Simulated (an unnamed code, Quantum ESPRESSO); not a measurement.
# GaP (F-43m): modes at Γ and the response to a field, part 2 of 3

Aim: the zone-centre modes of GaP (F-43m).

Quantum ESPRESSO 7.5; DFT LDA, scalar-relativistic, plane waves, PseudoDojo norm-conserving pseudopotentials.

So far, gap on the k-mesh (eV): step 2 (a first look) 1.50; step 3 (relaxing the cell and atoms) 1.44. The relaxed cell has a = 5.387 Å (conventional setting).

### 5. Linear response at Γ

At q = 0 one unit cell holds all displacements; symmetry groups them into irreducible representations that are solved one by one. The response to a field gives ε∞ and the Born charges, which polar modes need.

Contents of ph.in:

```
phonons
&INPUTPH
  prefix = 'x'
  outdir = './tmp'
  fildyn = 'g.dyn'
  tr2_ph = 1.0d-18
  epsil  = .true.
/
0.000000000 0.000000000 0.000000000
```

Started as:

```sh
> OMP_NUM_THREADS=1 mpirun -n 4 ph.x -nk 4 -in ph.in > ph.out
```

Log:

```text
[banners, grids, parts of the stress and lines that vanish by symmetry left out]
[banner, memory and clock lines left out]
Program PHONON v.7.5

     ./tmp/x.save/

     IMPORTANT: XC functional enforced from input :
     Exchange-correlation= PW
                           (   1   4   0   0   0   0   0)
     Any further DFT definition will be discarded
     Please, verify this is what you really want

     G-vector sticks info

     Reading collected, re-writing distributed wavefunctions in ./tmp/

     Number and degeneracy of irreps per q-point
       N         xq(1)         xq(2)         xq(3)   N irreps
       1   0.000000000   0.000000000   0.000000000       2
        3   3

     Calculation of q =    0.0000000   0.0000000   0.0000000

     phonons

     bravais-lattice index     =            2
     lattice parameter (alat)  =      10.1805  a.u.
     unit-cell volume          =     263.7846 (a.u.)^3
     number of atoms/cell      =            2
     number of atomic types    =            2
     kinetic-energy cut-off    =      80.0000  Ry
     charge density cut-off    =     320.0000  Ry
     convergence threshold     =      1.0E-18
     beta                      =       0.7000
     number of iterations used =            4
     Exchange-correlation= PW
                           (   1   4   0   0   0   0   0)

     celldm(1)=   10.18052  celldm(2)=    0.00000  celldm(3)=    0.00000
     celldm(4)=    0.00000  celldm(5)=    0.00000  celldm(6)=    0.00000

     crystal axes: (cart. coord. in units of alat)
               a(1) = ( -0.5000  0.0000  0.5000 )
               a(2) = (  0.0000  0.5000  0.5000 )
               a(3) = ( -0.5000  0.5000  0.0000 )

     reciprocal axes: (cart. coord. in units 2 pi/alat)
               b(1) = ( -1.0000 -1.0000  1.0000 )
               b(2) = (  1.0000  1.0000  1.0000 )
               b(3) = ( -1.0000  1.0000 -1.0000 )

     Atoms inside the unit cell:

     Cartesian axes

     site n.  atom      mass           positions (alat units)
        1  Ga     69.7230   tau(    1) = (    0.00000    0.00000    0.00000  )
        2  P      30.9738   tau(    2) = (   -0.25000    0.25000    0.25000  )

     Computing dynamical matrix for
                    q = (   0.0000000   0.0000000   0.0000000 )

     25 Sym.Ops. (with q -> -q+G )

     G cutoff =  840.0978  (  25605 G-vectors)     FFT grid: ( 45, 45, 45)
     number of k points=    29
                       cart. coord. in units 2pi/alat
        k(    1) = (   0.0000000   0.0000000   0.0000000), wk =   0.0039062
        k(    2) = (  -0.1250000   0.1250000  -0.1250000), wk =   0.0312500
        k(    3) = (  -0.2500000   0.2500000  -0.2500000), wk =   0.0312500
        [... further k-points left out ...]

     PseudoPot. # 1 for Ga read from file:
     ./pseudo/Ga.upf
     Pseudo is Norm-conserving + core correction, Zval = 13.0
     Using radial grid of 1858 points,  6 beta functions with:
                l(1) =   0
                l(2) =   0
                l(3) =   1
                l(4) =   1
                l(5) =   2
                l(6) =   2

     PseudoPot. # 2 for P  read from file:
     ./pseudo/P.upf
     Pseudo is Norm-conserving + core correction, Zval =  5.0
     Using radial grid of 1298 points,  6 beta functions with:
                l(1) =   0
                l(2) =   0
                l(3) =   1
                l(4) =   1
                l(5) =   2
                l(6) =   2

     Mode symmetry, T_d (-43m)  point group:

     Electric field:
     Dielectric constant
     Born effective charges as d Force / d E

     Atomic displacements:
     There are    2 irreducible representations

     Representation     1      3 modes -  To be done

     Representation     2      3 modes -  To be done

     Alpha used in Ewald sum =   2.8000

     Electric Fields Calculation

      thresh= 1.000E-02 alpha_mix =  0.700 |ddv_scf|^2 =  8.080E-08

      thresh= 2.843E-05 alpha_mix =  0.700 |ddv_scf|^2 =  5.937E-09

      thresh= 7.705E-06 alpha_mix =  0.700 |ddv_scf|^2 =  5.087E-11

      thresh= 7.133E-07 alpha_mix =  0.700 |ddv_scf|^2 =  4.515E-12

      thresh= 2.125E-07 alpha_mix =  0.700 |ddv_scf|^2 =  1.496E-13

      thresh= 3.868E-08 alpha_mix =  0.700 |ddv_scf|^2 =  2.796E-15

      thresh= 5.288E-09 alpha_mix =  0.700 |ddv_scf|^2 =  7.625E-17

      thresh= 8.732E-10 alpha_mix =  0.700 |ddv_scf|^2 =  9.057E-20

     End of electric fields calculation

          Dielectric constant in cartesian axis

          (      11.586814960       0.000000000      -0.000000000 )
          (       0.000000000      11.586814960      -0.000000000 )
          (      -0.000000000      -0.000000000      11.586814960 )

          Effective charges (d Force / dE) in cartesian axis without acoustic sum rule applied (asr)

           atom    1  Ga    Mean Z*:        2.04090
      Ex  (        2.04090       -0.00000       -0.00000 )
      Ey  (       -0.00000        2.04090       -0.00000 )
      Ez  (        0.00000        0.00000        2.04090 )
           atom    2  P     Mean Z*:       -2.16045
      Ex  (       -2.16045       -0.00000        0.00000 )
      Ey  (        0.00000       -2.16045        0.00000 )
      Ez  (        0.00000        0.00000       -2.16045 )

          Effective charges Sum: Mean:       -0.11954
             -0.11954       -0.00000        0.00000
             -0.00000       -0.11954        0.00000
              0.00000       -0.00000       -0.11954

          Effective charges (d Force / dE) in cartesian axis with asr applied:
           atom    1  Ga    Mean Z*:        2.10068
      E*x (        2.10068       -0.00000       -0.00000 )
      E*y (       -0.00000        2.10068       -0.00000 )
      E*z (       -0.00000        0.00000        2.10068 )
           atom    2  P     Mean Z*:       -2.10068
      E*x (       -2.10068        0.00000        0.00000 )
      E*y (        0.00000       -2.10068        0.00000 )
      E*z (        0.00000       -0.00000       -2.10068 )

     Representation #   1 modes #   1   2   3

     Self-consistent Calculation

      thresh= 1.000E-02 alpha_mix =  0.700 |ddv_scf|^2 =  4.599E-08

      thresh= 2.144E-05 alpha_mix =  0.700 |ddv_scf|^2 =  3.745E-09

      thresh= 6.119E-06 alpha_mix =  0.700 |ddv_scf|^2 =  6.049E-11

      thresh= 7.778E-07 alpha_mix =  0.700 |ddv_scf|^2 =  6.731E-12

      thresh= 2.594E-07 alpha_mix =  0.700 |ddv_scf|^2 =  2.456E-14

      thresh= 1.567E-08 alpha_mix =  0.700 |ddv_scf|^2 =  1.747E-16

[...]
End of self-consistent calculation

     Convergence has been achieved

     Representation #   2 modes #   4   5   6

     Self-consistent Calculation

[...]
thresh= 8.680E-05 alpha_mix =  0.700 |ddv_scf|^2 =  6.711E-10

      thresh= 2.591E-06 alpha_mix =  0.700 |ddv_scf|^2 =  1.531E-11

      thresh= 3.913E-07 alpha_mix =  0.700 |ddv_scf|^2 =  2.001E-13

      thresh= 4.473E-08 alpha_mix =  0.700 |ddv_scf|^2 =  5.033E-15

      thresh= 7.094E-09 alpha_mix =  0.700 |ddv_scf|^2 =  1.633E-16

      thresh= 1.278E-09 alpha_mix =  0.700 |ddv_scf|^2 =  2.730E-18

      thresh= 1.652E-10 alpha_mix =  0.700 |ddv_scf|^2 =  5.261E-20

     End of self-consistent calculation

     Convergence has been achieved

     Number of q in the star =    1
     List of q in the star:
          1   0.000000000   0.000000000   0.000000000

          Dielectric constant in cartesian axis

          (      11.586814960       0.000000000      -0.000000000 )
          (       0.000000000      11.586814960      -0.000000000 )
          (      -0.000000000      -0.000000000      11.586814960 )

          Effective charges (d Force / dE) in cartesian axis without acoustic sum rule applied (asr)

           atom    1  Ga    Mean Z*:        2.04090
      Ex  (        2.04090       -0.00000       -0.00000 )
      Ey  (       -0.00000        2.04090       -0.00000 )
      Ez  (        0.00000        0.00000        2.04090 )
           atom    2  P     Mean Z*:       -2.16045
      Ex  (       -2.16045       -0.00000        0.00000 )
      Ey  (        0.00000       -2.16045        0.00000 )
      Ez  (        0.00000        0.00000       -2.16045 )

          Effective charges Sum: Mean:       -0.11954
             -0.11954       -0.00000        0.00000
             -0.00000       -0.11954        0.00000
              0.00000       -0.00000       -0.11954

          Effective charges (d Force / dE) in cartesian axis with asr applied:
           atom    1  Ga    Mean Z*:        2.10068
      E*x (        2.10068       -0.00000       -0.00000 )
      E*y (       -0.00000        2.10068       -0.00000 )
      E*z (       -0.00000        0.00000        2.10068 )
           atom    2  P     Mean Z*:       -2.10068
      E*x (       -2.10068        0.00000        0.00000 )
      E*y (        0.00000       -2.10068        0.00000 )
      E*z (        0.00000       -0.00000       -2.10068 )

     Diagonalizing the dynamical matrix

     q = (    0.000000000   0.000000000   0.000000000 )

 **************************************************************************
     freq (    1) =       0.088514 [THz] =       2.952517 [cm-1]
     freq (    2) =       0.088514 [THz] =       2.952517 [cm-1]
     freq (    3) =       0.088514 [THz] =       2.952517 [cm-1]
     freq (    4) =      10.951110 [THz] =     365.289706 [cm-1]
     freq (    5) =      10.951110 [THz] =     365.289706 [cm-1]
     freq (    6) =      10.951110 [THz] =     365.289706 [cm-1]
 **************************************************************************

     Mode symmetry, T_d (-43m)  point group:

     freq (   1-   3) =          3.0  [cm-1]   --> T_2  G_15 P_4   I+R
     freq (   4-   6) =        365.3  [cm-1]   --> T_2  G_15 P_4   I+R
```

This step gave:

```
miss of the charge sum rule                                       : 0.1195 e
largest acoustic frequency at the zone centre before the sum rule : 2.95 cm⁻¹
highest optical zone-centre mode (no LO-TO term)                  : 365.3 cm⁻¹
lowest optical zone-centre mode                                   : 365.3 cm⁻¹
mean high-frequency dielectric constant                           : 11.59
largest Born charge in size (third of the trace)                  : 2.160 e
```

Optical modes; normalised displacements of the dynamical-matrix file. Modes at Γ, with each element's share of the kinetic energy:

| mode | frequency (cm⁻¹) | symmetry | Ga % | P % |
| --- | --- | --- | --- | --- |
| 1 | 365.3 | T2 | 31 | 69 |
| 2 | 365.3 | T2 | 31 | 69 |
| 3 | 365.3 | T2 | 31 | 69 |

Displacements in mode 2 (365.3 cm⁻¹), the largest set to 1:
```
Ga1 -0.04 -0.19  0.44
P2   0.08  0.42 -1.00
```

Born charge (rows field, columns displacement), before the sum rule (e), principal values of the symmetric part by kind of site:

| atom | atoms with these values | low | middle | high | mean |
| --- | --- | --- | --- | --- | --- |
| Ga1 | 1 | 2.04 | 2.04 | 2.04 | 2.04 |
| P2 | 1 | -2.16 | -2.16 | -2.16 | -2.16 |

In full for P2:

```
-2.16  0.00  0.00
 0.00 -2.16  0.00
 0.00  0.00 -2.16
```

High-frequency dielectric tensor:

```
11.59  0.00  0.00
 0.00 11.59  0.00
 0.00  0.00 11.59
```

The acoustic modes at Γ come out as far as 3.0 cm⁻¹ from zero, where they should vanish, a small numerical error; the Born charges miss their sum rule by 0.12 e, too much: mesh or cutoff is short for the field response.

### 6. Modes with the sum rule

A rigid shift of the crystal must cost nothing, but grids and finite bases break this; the acoustic sum rule is imposed before the matrix is diagonalised again. With Born charges the intensities follow, and the static dielectric tensor.

Contents of dynmat.in:

```
&INPUT
  fildyn = 'g.dyn'
  asr    = 'simple'
  lperm  = .true.
/
```

Started as:

```sh
> dynmat.x -in dynmat.in > dynmat.out
```

Log:

```text
[banner, memory and clock lines left out]
Program DYNMAT v.7.5

     Reading Dynamical Matrix from file g.dyn
     ...Force constants read
     ...epsilon and Z* read
     A direction for q was not specified:TO-LO splitting will be absent

     Polarizability (A^3 units)
     multiply by 0.220802 for Clausius-Mossotti correction
        32.931258    0.000000   -0.000000
         0.000000   32.931258   -0.000000
        -0.000000   -0.000000   32.931258

     IR activities are in (D/A)^2/amu units

# mode   [cm-1]    [THz]      IR
    1      0.00    0.0000    0.0000
    2      0.00    0.0000    0.0000
    3      0.00    0.0000    0.0000
    4    365.28   10.9509    4.7471
    5    365.28   10.9509    4.7471
    6    365.28   10.9509    4.7471

Electronic dielectric permittivity tensor (relative, adimensional)
        11.586815    0.000000   -0.000000
         0.000000   11.586815   -0.000000
        -0.000000   -0.000000   11.586815

 ... with zone-center polar mode contributions
        13.528014    0.000000    0.000000
         0.000000   13.528014    0.000000
         0.000000    0.000000   13.528014
```

Read from the output:

| Quantity | Value |
| --- | --- |
| mean static dielectric constant | 13.53 |

Zone-centre frequencies as printed; negative means imaginary. Modes:

| mode | frequency (cm⁻¹) |
| --- | --- |
| 1 | 0 |
| 2 | 0 |
| 3 | 0 |
| 4 | 365.3 |
| 5 | 365.3 |
| 6 | 365.3 |

Degenerate modes summed, no LO-TO term. Lines of the infrared spectrum (strongest = 100):

| position (cm⁻¹) | lines merged | label | IR intensity, relative |
| --- | --- | --- | --- |
| 365 | 3 | T2 | 100 |

Static dielectric tensor (ions relaxed, fixed cell):

```
13.53  0.00  0.00
 0.00 13.53  0.00
 0.00  0.00 13.53
```

The rule moves no optical mode by more than 0.1 cm⁻¹.

### 7. Modes along a direction of q (1 0 0)

A longitudinal polar mode sets up a macroscopic field that stiffens it; the term hangs on the direction from which q goes to zero.

Contents of dynmat.in:

```
&INPUT
  fildyn = 'g.dyn'
  asr    = 'simple'
  q(1)   = 1.0
  q(2)   = 0.0
  q(3)   = 0.0
/
```

Started as:

```sh
> dynmat.x -in dynmat.in > dynmat.out
```

Log:

```text
[banner, memory and clock lines left out]
Program DYNMAT v.7.5

     Reading Dynamical Matrix from file g.dyn
     ...Force constants read
     ...epsilon and Z* read

     Polarizability (A^3 units)
     multiply by 0.220802 for Clausius-Mossotti correction
        32.931258    0.000000   -0.000000
         0.000000   32.931258   -0.000000
        -0.000000   -0.000000   32.931258

     IR activities are in (D/A)^2/amu units

# mode   [cm-1]    [THz]      IR
    1     -0.00   -0.0000    0.0000
    2      0.00    0.0000    0.0000
    3      0.00    0.0000    0.0000
    4    365.28   10.9509    4.7471
    5    365.28   10.9509    4.7471
    6    394.70   11.8328    4.7471
```

This step gave:

| Property | Result |
| --- | --- |
| highest mode moved by the LO-TO term | 394.7 cm⁻¹ |

Zone-centre frequencies as printed; negative means imaginary. Modes:

| mode | frequency (cm⁻¹) |
| --- | --- |
| 1 | 0 |
| 2 | 0 |
| 3 | 0 |
| 4 | 365.3 |
| 5 | 365.3 |
| 6 | 394.7 |

The field moves one mode, from 365 to 395 cm⁻¹; the others stay.

[end of part 2 of 3]

[Host names and launcher messages were left out of these logs when they were recorded.]

[Logs are printed without paths, hosts, clocks, repeated set-up lines and the standing remarks that a program may print on its own settings, such as how far it seeks lower states.]

[Hosts, paths, dates, database ids (printed as entryN), source tags and the programs' standing remarks are cut or masked in the printed files.]
